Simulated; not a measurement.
# Carriers in AlGaN2 ([0001] superlattice of 3 + 3 bilayers, cell built by hand), part 3 of 4

How do electrons and holes move in AlGaN2 ([0001] superlattice of 3 + 3 bilayers, cell built by hand)? Find the band edges, their curvature and the transport coefficients against doping.

DFT r2SCAN, scalar-relativistic, plane waves, PAW; PAW set soft_1.

So far, gap on the ground-state mesh (eV): step 2 (a first look on a coarse mesh) 3.15; step 3 (rough relaxation) 3.09; step 4 (relaxation) 3.09; step 5 (tight relaxation) 3.09. The relaxed cell has a = 3.144, c = 15.260 Å (conventional setting).

The structure was built from a prototype and need not be the compound's stable phase.

### Step 6. Bands over the whole zone

Transport needs the bands over the whole zone. They are solved at fixed density on 18×18×4 points, with empty bands.

input.yaml

```yaml
crystal:
  lattice:
    - [3.1444277636, 0.0, 0.0]
    - [-1.5722138818, 2.7231543236, 0.0]
    - [0.0, 0.0, 15.2597500003]
  atoms:
    - { symbol: Ga, position: [0.3333333333, 0.6666666667, -0.0045392151] }
    - { symbol: Ga, position: [0.6666666667, 0.3333333333, 0.1660921982] }
    - { symbol: Ga, position: [0.3333333333, 0.6666666667, 0.3370028975] }
    - { symbol: Al, position: [0.6666666667, 0.3333333333, 0.5034106332] }
    - { symbol: Al, position: [0.3333333333, 0.6666666667, 0.6659386553] }
    - { symbol: Al, position: [0.6666666667, 0.3333333333, 0.8282391615] }
    - { symbol: "N", position: [0.3333333333, 0.6666666667, 0.123729407] }
    - { symbol: "N", position: [0.6666666667, 0.3333333333, 0.2944132383] }
    - { symbol: "N", position: [0.3333333333, 0.6666666667, 0.4657371303] }
    - { symbol: "N", position: [0.6666666667, 0.3333333333, 0.6275768268] }
    - { symbol: "N", position: [0.3333333333, 0.6666666667, 0.7900333637] }
    - { symbol: "N", position: [0.6666666667, 0.3333333333, 0.9523657032] }
kpoints:
  mp_grid: { grid: [9, 9, 2] }
  band_path:
    path:
      - [[0.0, 0.0, 0.0], [0.5, 0.0, 0.0], [0.33333333, 0.33333333, 0.0], [0.0, 0.0, 0.0], [0.0, 0.0, 0.5], [0.5, 0.0, 0.5], [0.33333333, 0.33333333, 0.5], [0.0, 0.0, 0.5]]
      - [[0.5, 0.0, 0.5], [0.5, 0.0, 0.0]]
      - [[0.33333333, 0.33333333, 0.5], [0.33333333, 0.33333333, 0.0]]
    npoints: 8
hamiltonian:
  xc: r2scan
  pseudopotentials: { kind: paw, paw: { folder: soft_1 } }
scf:
  occupations: { method: gaussian, width: 0.01 }
  n_extra_bands: 18
output:
  eigenvalues: true
  boltztrap: { nscf_kmesh: [18, 18, 4] }
basis:
  ecutwfc: 600.0
checkpoint:
  read: start.run
  write: ck
  compress: false
  write_wavefunctions: false
  write_every: 100000
```

Started as:

```
$ dft run input.yaml --threads 4 --pin off --max-ram 10240MiB --backend cpu --events-out ev --progress --plain --runs-dir out
```

Numbers of over 12 decimals in the logs are rounded to 6 here.

The log of the run:

```text
[...]
Crystal: 12 atoms, lattice volume = 130.666 Å³
Basis set: ecut = 600 eV, 4381 PW (Γ), exchange–correlation on 108×108×500 points (64 copies of the dense FFT grid, shifted against one another)
Bands: 57, of which v1, the nominal top of the filled ones, is band 39 counted from 1 (38 counted from 0)
Symmetry: 6 space group operations
[...]
k-points: 24 of 162 (time reversal used)
[...]
SCF iter   2: F=-15314.564535 eV  HF=-15314.564535 eV  |F-HF|=3.64e-12  |Δ(HF+E_count)|=   4.46e-7  Δρ=1.18e-7  dr2=1.42e-11  dr2_τ=2.29e-12  ethr=1.00e-12  ⟨swp⟩=5.7  Hψ=4355  notcnv=0
SCF 1 converged in 2 iterations: F = -15314.564535 eV  dr2 = 1.42e-11
[...]
NSCF: frozen V_eff on 75 k-points
[...]
SCF converged after 2 iterations
Free energy (F): -15314.564535 eV
[...]
Internal energy: -15314.564535 eV  (E = F + TS)
E sigma→0 (E₀):  -15314.564535 eV
Fermi energy:    10.073745 eV
[...]
--- Band table (eV; the first three rows and the last of 24) ---
  k-point 0: bands = [... 35 lower, 8.1723, 8.2630, 8.5275, 8.5275, 11.6200, 13.1884, 13.5053, 13.9594, ... 14 higher]
  k-point 1: bands = [... 35 lower, 8.1779, 8.1779, 8.5263, 8.5263, 11.8902, 12.6876, 13.7510, 14.0550, ... 14 higher]
  k-point 2: bands = [... 35 lower, 7.8314, 7.9969, 8.1696, 8.3892, 12.3587, 13.6745, 14.0259, 14.6170, ... 14 higher]
  k-point 23: bands = [... 35 lower, 6.0088, 6.0427, 7.0502, 7.1255, 14.1365, 14.4020, 15.7190, 15.8760, ... 14 higher]
```

The job ended after 99 s (4 threads of Intel Xeon at 2.50GHz (Skylake/Cascade Lake), shared host; peak memory 1.4 GiB; 6 min of CPU time).

The electronic bands at the labelled points (eV, zero at the Fermi level of the run; v1 is the highest filled band, c1 the lowest empty one):

```
    point     v4     v3     v2     v1    c1    c2    c3    c4
        Γ  -1.90  -1.81  -1.55  -1.55  1.55  3.12  3.43  3.89
  halfway  -2.78  -2.59  -2.38  -2.13  3.52  4.05  4.56  5.30
        M  -3.18  -3.15  -3.14  -2.64  3.21  3.26  4.18  4.24
  halfway  -3.78  -3.56  -3.06  -3.03  4.03  4.11  4.38  5.30
        K  -3.45  -3.41  -3.26  -3.23  3.79  5.13  5.17  5.83
  halfway  -2.77  -2.75  -2.71  -2.53  4.08  4.54  5.14  5.57
        Γ  -1.90  -1.81  -1.55  -1.55  1.55  3.12  3.43  3.89
  halfway  -1.90  -1.90  -1.55  -1.55  1.67  2.84  3.60  3.92
        A  -1.90  -1.90  -1.55  -1.55  1.82  2.61  3.68  3.98
  halfway  -2.53  -2.49  -2.38  -2.15  3.48  4.13  4.76  4.83
        L  -3.49  -3.35  -2.90  -2.70  3.41  3.55  3.70  4.12
  halfway  -3.53  -3.48  -3.15  -3.06  4.00  4.38  4.44  4.64
        H  -4.07  -4.03  -3.02  -2.95  4.06  4.33  5.64  5.80
  halfway  -3.04  -2.75  -2.59  -2.44  4.07  4.63  5.13  5.27
        A  -1.90  -1.90  -1.55  -1.55  1.82  2.61  3.68  3.98
jump to L  -3.49  -3.35  -2.90  -2.70  3.41  3.55  3.70  4.12
  halfway  -3.30  -3.22  -2.99  -2.67  3.29  3.36  3.96  4.24
        M  -3.18  -3.15  -3.14  -2.64  3.21  3.26  4.18  4.24
jump to H  -4.07  -4.03  -3.02  -2.95  4.06  4.33  5.64  5.80
  halfway  -3.71  -3.71  -3.10  -3.04  3.88  4.65  5.67  5.72
        K  -3.45  -3.41  -3.26  -3.23  3.79  5.13  5.17  5.83
```

On this path the gap is direct, 3.09 eV, with the valence top at Γ and the conduction bottom at Γ.

### Step 7. Effective masses

The curvature is taken from levels at small steps around each extremum, in 13 directions and at two step lengths.

Changes to input.yaml since step 6:

```diff
@@ -20,8 +20,2 @@
   mp_grid: { grid: [9, 9, 2] }
-  band_path:
-    path:
-      - [[0.0, 0.0, 0.0], [0.5, 0.0, 0.0], [0.33333333, 0.33333333, 0.0], [0.0, 0.0, 0.0], [0.0, 0.0, 0.5], [0.5, 0.0, 0.5], [0.33333333, 0.33333333, 0.5], [0.0, 0.0, 0.5]]
-      - [[0.5, 0.0, 0.5], [0.5, 0.0, 0.0]]
-      - [[0.33333333, 0.33333333, 0.5], [0.33333333, 0.33333333, 0.0]]
-    npoints: 8
 hamiltonian:
@@ -34,3 +28,13 @@
   eigenvalues: true
-  boltztrap: { nscf_kmesh: [18, 18, 4] }
+  eigenstates:
+    kpoints:
+      - [0.0, 0.0, 0.0]
+      - [0.00400361, -0.002001805, 0.0]
+      - [0.0, 0.003467228, 0.0]
+      - [0.0, 0.0, 0.019429317]
+      - [0.00283098, 0.00103621, 0.0]
+      - [0.00283098, -0.00386719, 0.0]
+      - [0.00283098, -0.00141549, 0.013738602]
+      - [0.00283098, -0.00141549, -0.013738602]
+      [... 98 more points cut here ...]
 basis:
```

The log of the run:

```text
[...]
Crystal: 12 atoms, lattice volume = 130.666 Å³
Basis set: ecut = 600 eV, 4381 PW (Γ), exchange–correlation on 108×108×500 points (64 copies of the dense FFT grid, shifted against one another)
Bands: 57, of which v1, the nominal top of the filled ones, is band 39 counted from 1 (38 counted from 0)
Symmetry: 6 space group operations
[...]
k-points: 24 of 162 (time reversal used)
[...]
SCF iter   2: F=-15314.564535 eV  HF=-15314.564535 eV  |F-HF|=3.64e-12  |Δ(HF+E_count)|=   4.46e-7  Δρ=1.18e-7  dr2=1.42e-11  dr2_τ=2.29e-12  ethr=1.00e-12  ⟨swp⟩=5.7  Hψ=4355  notcnv=0
SCF 1 converged in 2 iterations: F = -15314.564535 eV  dr2 = 1.42e-11
[...]
SCF converged after 2 iterations
Free energy (F): -15314.564535 eV
[...]
Internal energy: -15314.564535 eV  (E = F + TS)
E sigma→0 (E₀):  -15314.564535 eV
Fermi energy:    10.073745 eV
[...]
--- Band table (eV; the first three rows and the last of 24) ---
  k-point 0: bands = [... 35 lower, 8.1723, 8.2630, 8.5275, 8.5275, 11.6200, 13.1884, 13.5053, 13.9594, ... 14 higher]
  k-point 1: bands = [... 35 lower, 8.1779, 8.1779, 8.5263, 8.5263, 11.8902, 12.6876, 13.7510, 14.0550, ... 14 higher]
  k-point 2: bands = [... 35 lower, 7.8314, 7.9969, 8.1696, 8.3892, 12.3587, 13.6745, 14.0259, 14.6170, ... 14 higher]
  k-point 23: bands = [... 35 lower, 6.0088, 6.0427, 7.0502, 7.1255, 14.1365, 14.4020, 15.7190, 15.8760, ... 14 higher]
```

It took 66 s on 4 threads; peak memory 1.3 GiB; 4.1 min of CPU time.

This step gave:

| Quantity | Value |
| --- | --- |
| gap | 3.092 eV |
| least direct gap at the extrema | 3.092 eV |

Principal masses from central differences at 0.008 and 0.03 1/Å; none where several bands meet, where no mass tensor could be fitted or where the gap at the point is too small for a parabola. Band extrema:

```
      band  point  k1  k2  k3  valleys in the zone  degeneracy  E - E_VBM (eV)  direct gap there (eV)  m1 (m_e)  m2 (m_e)  m3 (m_e)  DOS mass of one valley (m_e)  conductivity mass (m_e)  non-parabolicity (1/eV)
conduction      Γ   0   0   0                    1           1           3.092                  3.092     0.254     0.254     0.299                         0.268                    0.267                        -
   valence      Γ   0   0   0                    1           2               0                  3.092         -         -         -                             -                        -                        -
```

Cartesian directions of the cell. Directional masses, by row:

```
      band  point  branch from the edge  offset from the edge (eV)  m along 100 (m_e)  m along 010 (m_e)  m along 001 (m_e)  m along 110 (m_e)  m along 101 (m_e)  m along 011 (m_e)  m along 111 (m_e)
conduction      Γ                     1                          0              0.254              0.254              0.299              0.254              0.275              0.275              0.267
   valence      Γ                     1                          0               1.75               1.75                  -               1.75                3.4               3.41               2.58
   valence      Γ                     2                          0               0.26               0.26                  -               0.26              0.517              0.517              0.389
```

The band alignment (eV, zero at the valence-band maximum):

```
              energy (eV)
conduction Γ         3.09
   valence Γ         0.00
   valence Γ         0.00
```

The refined gap is 3.092 eV, within a few meV of the value on the ground-state mesh.

(Part 3 of 4 ends here.)

[Launcher and loader lines and one remark on files are left out of these logs.]

[Logs are printed without paths, hosts, clocks, repeated set-up lines and the standing remarks that a program may print on its own settings, such as how far it seeks lower states.]

[Hosts, paths, dates, database ids (printed as entryN), source tags and the programs' standing remarks are cut or masked in the printed files.]
